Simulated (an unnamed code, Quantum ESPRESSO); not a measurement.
# The work function of Fe(100), 5 layers, one monolayer of Si on bridge sites, level by level, part 4 of 8

How much energy does it take to lift an electron out of Fe(100), 5 layers, one monolayer of Si on bridge sites, and how far do the settings matter?

Quantum ESPRESSO 7.5; plane-wave DFT, PBE, GBRV ultrasoft pseudopotentials; geometry and cross-check by the unnamed code with PAW datasets.

So far. Step 6 (Valence density): The density integrates to 84.000 electrons, as the 84 of the input ask. Step 7 (Projections on atomic orbitals): The atomic orbitals miss 0.5 % of the occupied states; for empty states the projections can miss much more.

## (8) SCF with pw.x: open boundaries by the effective screening medium

Open boundaries by another road: assume_isolated = 'esm' with bc1, the slab centred on z = 0.

esm.in reads:

```
&control
  prefix = 'esm'
  outdir = './out'
  pseudo_dir = './pseudo'
  calculation = 'scf'
  tprnfor = .true.
/
&system
  ibrav = 0
  nat = 6
  ntyp = 2
  ecutwfc = 40
  ecutrho = 200
  occupations = 'smearing'
  smearing = 'mv'
  degauss = 0.02
  assume_isolated = 'esm'
  esm_bc = 'bc1'
  nspin = 2
  starting_magnetization(1) = 0.42
/
&electrons
  conv_thr = 1e-07
  mixing_beta = 0.4
  electron_maxstep = 120
  mixing_mode = 'local-TF'
/
ATOMIC_SPECIES
  Fe  55.8450  fe_pbe_v1.5.uspp.F.UPF
  Si  28.0850  si_pbe_v1.uspp.F.UPF
CELL_PARAMETERS angstrom
  2.87000000000000 0.00000000000000 0.00000000000000
  0.00000000000000 2.87000000000000 0.00000000000000
  0.00000000000000 0.00000000000000 24.74000000000000
ATOMIC_POSITIONS crystal
  Fe  0.000000000000 0.000000000000 -0.150606893194
  Fe  0.500000000000 0.500000000000 -0.092603659594
  Fe  0.000000000000 0.000000000000 -0.034600425894
  Fe  0.500000000000 0.500000000000 0.023246584832
  Fe  0.000000000000 0.000000000000 0.075889091936
  Si  0.500000000000 0.000000000000 0.150606893194
K_POINTS automatic
  8 8 1 0 0 0
```

Command:

```console
> OMP_NUM_THREADS=1 mpirun -n 4 pw.x -nk 4 -in esm.in > esm.out
```

What it wrote:

```text
[banner, memory and clock lines left out]
Program PWSCF v.7.5 starts
[citation notice left out]

[...]
Message from routine setup:
[...]
bravais-lattice index     =            0
     lattice parameter (alat)  =       5.4235  a.u.
     unit-cell volume          =    1375.1817 (a.u.)^3
     number of atoms/cell      =            6
     number of atomic types    =            2
     number of electrons       =        84.00
     number of Kohn-Sham states=           50
     kinetic-energy cutoff     =      40.0000  Ry
     charge density cutoff     =     200.0000  Ry
     scf convergence threshold =      1.0E-07
     mixing beta               =       0.4000
     number of iterations used =            8  local-TF  mixing
     Exchange-correlation= SLA  PW   PBE  PBE
                           (   1   4   3   4   0   0   0)

     Effective Screening Medium Method
     Boundary Conditions: Vacuum-Slab-Vacuum
     total charge in unit cell        =   0.0000
     grid points for fit at edges     =        4

[...]
PseudoPot. # 1 for Fe read from file:
     ./pseudo/fe_pbe_v1.5.uspp.F.UPF
     Pseudo is Ultrasoft + core correction, Zval = 16.0
     Generated by new atomic code, or converted to UPF format
     Using radial grid of  861 points,  6 beta functions with:
                l(1) =   0
                l(2) =   0
                l(3) =   1
                l(4) =   1
                l(5) =   2
                l(6) =   2
     Q(r) pseudized with  8 coefficients,  rinner =    1.000   1.000   1.000
                                                       1.000   1.000

     PseudoPot. # 2 for Si read from file:
     ./pseudo/si_pbe_v1.uspp.F.UPF
     Pseudo is Ultrasoft + core correction, Zval =  4.0
     Generated by new atomic code, or converted to UPF format
     Using radial grid of  899 points,  6 beta functions with:
                l(1) =   0
                l(2) =   0
                l(3) =   1
                l(4) =   1
                l(5) =   2
                l(6) =   2
     Q(r) pseudized with  8 coefficients,  rinner =    0.900   0.900   0.900
                                                       0.900   0.900

     atomic species   valence    mass     pseudopotential
     Fe               16.00    55.84500     Fe( 1.00)
     Si                4.00    28.08500     Si( 1.00)

     Starting magnetic structure
     atomic species   magnetization
     Fe              0.420
     Si              0.000

      4 Sym. Ops. (no inversion) found

[...]
number of k points=    25  Marzari-Vanderbilt smearing, width (Ry)=  0.0200
[...]
Dense  grid:    65675 G-vectors     FFT dimensions: (  25,  25, 216)

     Smooth grid:    46969 G-vectors     FFT dimensions: (  24,  24, 192)

     Check: negative core charge=   -0.000028
     Generating pointlists ...
     new r_m :   0.3363 (alat units)  1.8242 (a.u.) for type    1
     new r_m :   0.3363 (alat units)  1.8242 (a.u.) for type    2

     Initial potential from superposition of free atoms

     starting charge      78.9993, renormalised to      84.0000

     negative rho (up, down):  3.672E-04 2.186E-04
     Starting wfcs are   69 randomized atomic wfcs

     Self-consistent Calculation

     iteration #  1     ecut=    40.00 Ry     beta= 0.40
     Davidson diagonalization with overlap
     ethr =  1.00E-02,  avg # of iterations =  9.8

     negative rho (up, down):  7.634E-02 1.084E-02

     total energy              =   -1256.93494383 Ry
     estimated scf accuracy    <     382.78997250 Ry

     total magnetization       =     7.81 Bohr mag/cell
     absolute magnetization    =     9.71 Bohr mag/cell

     iteration #  2     ecut=    40.00 Ry     beta= 0.40
[...]
negative rho (up, down):  9.047E-02 1.386E-02

[...]
total energy              =   -1257.67636055 Ry
     estimated scf accuracy    <      59.08274285 Ry

     total magnetization       =    10.31 Bohr mag/cell
     absolute magnetization    =    12.19 Bohr mag/cell

     iteration #  3     ecut=    40.00 Ry     beta= 0.40
[...]
negative rho (up, down):  6.520E-02 1.253E-02

[...]
total energy              =   -1261.30233918 Ry
     estimated scf accuracy    <      24.40624803 Ry

     total magnetization       =    11.35 Bohr mag/cell
     absolute magnetization    =    12.53 Bohr mag/cell

     iteration #  4     ecut=    40.00 Ry     beta= 0.40
[...]
negative rho (up, down):  1.492E-02 1.045E-02

[...]
total energy              =   -1257.82863685 Ry
     estimated scf accuracy    <      13.52111050 Ry

     total magnetization       =    11.69 Bohr mag/cell
     absolute magnetization    =    12.73 Bohr mag/cell

     iteration #  5     ecut=    40.00 Ry     beta= 0.40
[...]
c_bands:  2 eigenvalues not converged
[...]
negative rho (up, down):  1.116E-02 1.170E-02

[...]
total energy              =   -1261.66540688 Ry
     estimated scf accuracy    <      86.43979662 Ry

     total magnetization       =     6.14 Bohr mag/cell
     absolute magnetization    =     7.83 Bohr mag/cell

     iteration #  6     ecut=    40.00 Ry     beta= 0.40
[...]
negative rho (up, down):  1.117E-02 9.741E-03

[...]
total energy              =   -1256.23512463 Ry
     estimated scf accuracy    <      56.25933235 Ry

     total magnetization       =     7.29 Bohr mag/cell
     absolute magnetization    =     8.62 Bohr mag/cell

[...]
iteration # 59     ecut=    40.00 Ry     beta= 0.40
[...]
c_bands:  1 eigenvalues not converged
[...]
negative rho (up, down):  5.166E-04 1.010E-03

[...]
total energy              =   -1261.14168260 Ry
     estimated scf accuracy    <       0.00000025 Ry

     total magnetization       =    12.01 Bohr mag/cell
     absolute magnetization    =    12.82 Bohr mag/cell

     iteration # 60     ecut=    40.00 Ry     beta= 0.40
[...]
negative rho (up, down):  5.239E-04 1.018E-03

[...]
total energy              =   -1261.14169012 Ry
     estimated scf accuracy    <       0.00000035 Ry

     total magnetization       =    12.01 Bohr mag/cell
     absolute magnetization    =    12.82 Bohr mag/cell

     iteration # 61     ecut=    40.00 Ry     beta= 0.40
[...]
negative rho (up, down):  5.230E-04 1.017E-03

[...]
total energy              =   -1261.14168859 Ry
     estimated scf accuracy    <       0.00000015 Ry

     total magnetization       =    12.01 Bohr mag/cell
     absolute magnetization    =    12.82 Bohr mag/cell

     iteration # 62     ecut=    40.00 Ry     beta= 0.40
[...]
negative rho (up, down):  5.278E-04 1.021E-03

     Magnetic moment per site  (integrated on atomic sphere of radius R)
     atom   1 (R=0.336)  charge= 13.9728  magn=  2.9728
     atom   2 (R=0.336)  charge= 14.0945  magn=  2.4422
     atom   3 (R=0.336)  charge= 14.0860  magn=  2.5215
     atom   4 (R=0.336)  charge= 14.1231  magn=  2.2745
     atom   5 (R=0.336)  charge= 14.1584  magn=  1.8335
     atom   6 (R=0.336)  charge=  1.6455  magn= -0.0431

[...]
End of self-consistent calculation

 ------ SPIN UP ------------

          k = 0.0000 0.0000 0.0000 (  5919 PWs)   bands (ev):

   -93.3923 -92.7697 -92.6034 -92.5341 -92.1878 -59.5485 -59.3548 -59.3456
   -58.8320 -58.8188 -58.8065 -58.6234 -58.6186 -58.6084 -58.5655 -58.5541
   -58.5456 -58.2811 -58.2087 -58.1410 -14.3550 -12.2818 -10.6920  -9.1518
    -9.1008  -9.0218  -8.6400  -8.5038  -7.6115  -7.1230  -7.1207  -6.8967
    -6.8227  -6.8137  -6.5605  -6.5513  -6.5465  -6.4965  -6.4763  -6.1181
    -5.9182  -5.8096  -5.7787  -5.7482  -5.4815  -5.1421  -4.9898  -4.9693
    -4.5676  -4.4428

          k = 0.0000 0.1250 0.0000 (  5931 PWs)   bands (ev):

   -93.3915 -92.7679 -92.6036 -92.5333 -92.1880 -59.5486 -59.3539 -59.3533
   -58.8371 -58.8304 -58.8006 -58.6285 -58.6197 -58.6097 -58.5639 -58.5549
   -58.5500 -58.2865 -58.2049 -58.1435 -14.0985 -11.9860 -10.4473  -9.0234
    -8.9930  -8.8814  -8.6381  -8.3373  -7.5789  -7.2371  -7.2198  -7.1028
    -6.9646  -6.8893  -6.7215  -6.4871  -6.4144  -6.2933  -6.2441  -6.2102
    -6.0625  -5.8800  -5.6542  -5.4966  -5.4694  -5.2948  -5.1709  -4.8506
    -4.5841  -4.3158

[...]
the Fermi energy is    -4.4785 ev

!    total energy              =   -1261.14167211 Ry
     estimated scf accuracy    <       0.00000005 Ry
     smearing contrib. (-TS)   =       0.00276070 Ry
     internal energy E=F+TS    =   -1261.14443281 Ry

     The total energy is F=E-TS. E is the sum of the following terms:
     one-electron contribution =   13803.63319824 Ry
     hartree contribution      =   -6920.26285290 Ry
     xc contribution           =    -150.20804642 Ry
     ewald contribution        =   -7994.30673173 Ry

     total magnetization       =    12.01 Bohr mag/cell
     absolute magnetization    =    12.82 Bohr mag/cell

     convergence has been achieved in  62 iterations

     negative rho (up, down):  5.278E-04 1.021E-03

     Forces acting on atoms (cartesian axes, Ry/au):

     atom    1 type  1   force =     0.00000000    0.00000000    0.01661383
     atom    2 type  1   force =     0.00000000    0.00000000   -0.01432931
     atom    3 type  1   force =     0.00000000    0.00000000   -0.00530836
     atom    4 type  1   force =     0.00000000    0.00000000   -0.00317039
     atom    5 type  1   force =     0.00000000    0.00000000    0.00258498
     atom    6 type  2   force =     0.00000000    0.00000000    0.00280818

     Total force =     0.023112     Total SCF correction =     0.001548

[...]
```

Numbers from this step:

| Quantity | Value |
| --- | --- |
| free energy | -17158.7066 eV |
| Fermi energy | -4.479 eV |
| site moments | 2.973, 2.442, 2.522, 2.275, 1.833, -0.0431 μB |
| vacuum line at the lower end of the cell, over the Fermi level | 3.828 eV |
| vacuum line at the upper end of the cell, over the Fermi level | 5.129 eV |

The potential energy, planar mean oscillates, so the rows of the table below give means over windows of 1.44 Å about each position, cut where the curve ends. Its maxima inside the range that stand out by 2 % of the span (Å: eV): -3.0: -5.65, -1.6: -5.56, -0.1: -5.59, 1.3: -7.79, 2.8: -1.33. Its minima: -3.7: -16.8, -2.3: -16.9, -0.8: -16.7, 0.6: -17.0, 1.8: -16.8, 3.8: -12.2.

Electrostatic potential energy of an electron; zero at the Fermi level. Potential energy, planar mean against z; means over each step:

z (Å), potential energy, planar mean (eV) and a bar from the least value:
```
   -11.65        3.8 ############################
   -10.21        3.8 ############################
    -8.77        3.8 ############################
    -7.33        3.8 ############################
    -5.89        3.5 ###########################
    -4.45       -4.5 ##############
    -3.01      -11.3 ###
    -1.57      -11.2 ###
    -0.13      -11.3 ###
     1.31      -12.8 
     2.75       -5.9 ############
     4.19       -5.8 ############
     5.63        4.6 #############################
     7.07        5.1 ##############################
     8.51        5.1 ##############################
     9.95        5.1 ##############################
    11.39        5.1 ##############################
```

The vacuum levels are read from the outermost 0.7 Å of the cell on either side.

The run needed 62 iterations to bring the estimated error under 1e-07 Ry; the largest force on any atom, held or free, is 0.43 eV/Å. The cell keeps a moment of 12.0 μB.

The upper level is 5.129 eV against 5.117 eV from the periodic run.

(Part 4 of 8 ends here.)

[Logs are printed without paths, hosts, clocks, repeated set-up lines and the standing remarks that a program may print on its own settings, such as how far it seeks lower states.]

[Hosts, paths, dates, database ids (printed as entryN), source tags and the programs' standing remarks are cut or masked in the printed files.]

[Maps of the electrostatic potential energy from the unnamed code leave out the sawtooth potential of an applied field or a dipole correction, so their vacuum need not be flat; planar profiles and work functions include it.]
